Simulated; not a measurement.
Records of electronic-structure calculations.

## Simulated STM of Re(0001)-c(4x2)-Sb, fcc site

The cell holds 17 atoms: 16 Re and 1 Sb. Cell: a = 5.520 Å, b = 4.780 Å, c = 26.178 Å, α = 90.0°, β = 90.0°, γ = 90.0°. Vacuum lies along c.

| Quantity | Value |
| --- | --- |
| method | plane-wave DFT, PBE-D3(BJ), built-in PAW; Tersoff-Hamann images (and 1 further level or step) |
| program | unnamed code |
| settings of one run | cutoff 420 eV, 12×12×1 k-mesh, Fermi-Dirac occupations, smearing width 0.05 eV, surface Re(0001)-c(4x2)-Sb, fcc site, biases (-0.3, -1, -2, 0.3, 1, 2) V, heights (3, 4.5) Å, PAW set soft 2 |
| cost | 4 runs, 10 min in all on 4 threads of Arm Neoverse V1, shared host (the runs of this entry) |
| notes | The program’s warnings: xc potential rough in thin density. The in-plane cell was held at the value typed in, not relaxed. Spin-orbit coupling is left out, which matters for the bands of elements this heavy. |
| work function | 4.72 eV |
| filled states, sample bias -0.3 V, setpoint the mean density at 3 Å | corrugation 1.8 Å, highest over Sb |
| filled states, sample bias -0.3 V, setpoint the mean density at 4.5 Å | corrugation 0.85 Å, highest over Sb |
| filled states, sample bias -1 V, setpoint the mean density at 3 Å | corrugation 1.8 Å, highest over Sb |
| filled states, sample bias -1 V, setpoint the mean density at 4.5 Å | corrugation 0.89 Å, highest over Sb |
| filled states, sample bias -2 V, setpoint the mean density at 3 Å | corrugation 1.8 Å, highest over Sb |
| filled states, sample bias -2 V, setpoint the mean density at 4.5 Å | corrugation 0.94 Å, highest over Sb |
| empty states, sample bias +0.3 V, setpoint the mean density at 3 Å | corrugation 1.5 Å, highest over Sb |
| empty states, sample bias +0.3 V, setpoint the mean density at 4.5 Å | corrugation 0.64 Å, highest over Sb |
| empty states, sample bias +1 V, setpoint the mean density at 4.5 Å | corrugation 0.93 Å, highest over Sb |
| empty states, sample bias +2 V, setpoint the mean density at 3 Å | corrugation 1.6 Å, highest over Sb |
| empty states, sample bias +2 V, setpoint the mean density at 4.5 Å | corrugation 0.72 Å, highest over Sb |

The bright spots lie over Sb in the filled states and over Sb in the empty states, with corrugations from 0.64 to 1.8 Å. Between 3 and 5 Å the density falls as exp(−2κz) with κ from 1.04 to 1.28 Å⁻¹, so the current drops by a factor of 8.0 to 13 per ångström.

## Simulated STM of Rh(110)-(2x1)-N added row

The cell holds 10 atoms: 9 Rh and 1 N. Cell: a = 3.800 Å, b = 5.374 Å, c = 22.474 Å, α = 90.0°, β = 90.0°, γ = 90.0°. Vacuum lies along c.

| Item | Value |
| --- | --- |
| method | plane-wave DFT, PBEsol, built-in PAW; Tersoff-Hamann images (and 1 further level or step) |
| program | unnamed code |
| settings of one run | cutoff 420 eV, 16×12×1 k-mesh, Fermi-Dirac occupations, smearing width 0.05 eV, surface Rh(110)-(2x1)-N added row, biases (-0.3, -1, -2, 0.3, 1, 2) V, heights (3, 5) Å, PAW set soft 2 |
| cost | 4 runs, 7.6 min in all on 4 threads of Arm Neoverse V1, shared host (the runs of this entry) |
| notes | The program’s warnings: xc potential rough in thin density. The in-plane cell was held at the value typed in, not relaxed. Spin-orbit coupling is left out, which matters for the bands of elements this heavy. |
| work function | 4.97 eV |
| filled states, sample bias -0.3 V, setpoint the mean density at 3 Å | corrugation 1.0 Å, highest over Rh |
| filled states, sample bias -0.3 V, setpoint the mean density at 5 Å | corrugation 0.49 Å, highest over Rh |
| filled states, sample bias -1 V, setpoint the mean density at 3 Å | corrugation 1.1 Å, highest over Rh |
| filled states, sample bias -1 V, setpoint the mean density at 5 Å | corrugation 0.46 Å, highest over Rh |
| filled states, sample bias -2 V, setpoint the mean density at 3 Å | corrugation 0.92 Å, highest over Rh |
| filled states, sample bias -2 V, setpoint the mean density at 5 Å | corrugation 0.44 Å, highest over Rh |
| empty states, sample bias +0.3 V, setpoint the mean density at 3 Å | corrugation 1.5 Å, highest over Rh |
| empty states, sample bias +0.3 V, setpoint the mean density at 5 Å | corrugation 0.77 Å, highest over Rh |
| empty states, sample bias +1 V, setpoint the mean density at 3 Å | corrugation 1.4 Å, highest over Rh |
| empty states, sample bias +1 V, setpoint the mean density at 5 Å | corrugation 0.62 Å, highest over Rh |
| empty states, sample bias +2 V, setpoint the mean density at 3 Å | corrugation 1.3 Å, highest over Rh |
| empty states, sample bias +2 V, setpoint the mean density at 5 Å | corrugation 0.63 Å, highest over Rh |

The bright spots lie over Rh in the filled states and over Rh in the empty states, with corrugations from 0.44 to 1.5 Å. Between 3 and 5 Å the density falls as exp(−2κz) with κ from 1.19 to 1.30 Å⁻¹, so the current drops by a factor of 11 to 14 per ångström.

[Hosts, paths, dates, database ids (printed as entryN), source tags and the programs' standing remarks are cut or masked in the printed files.]
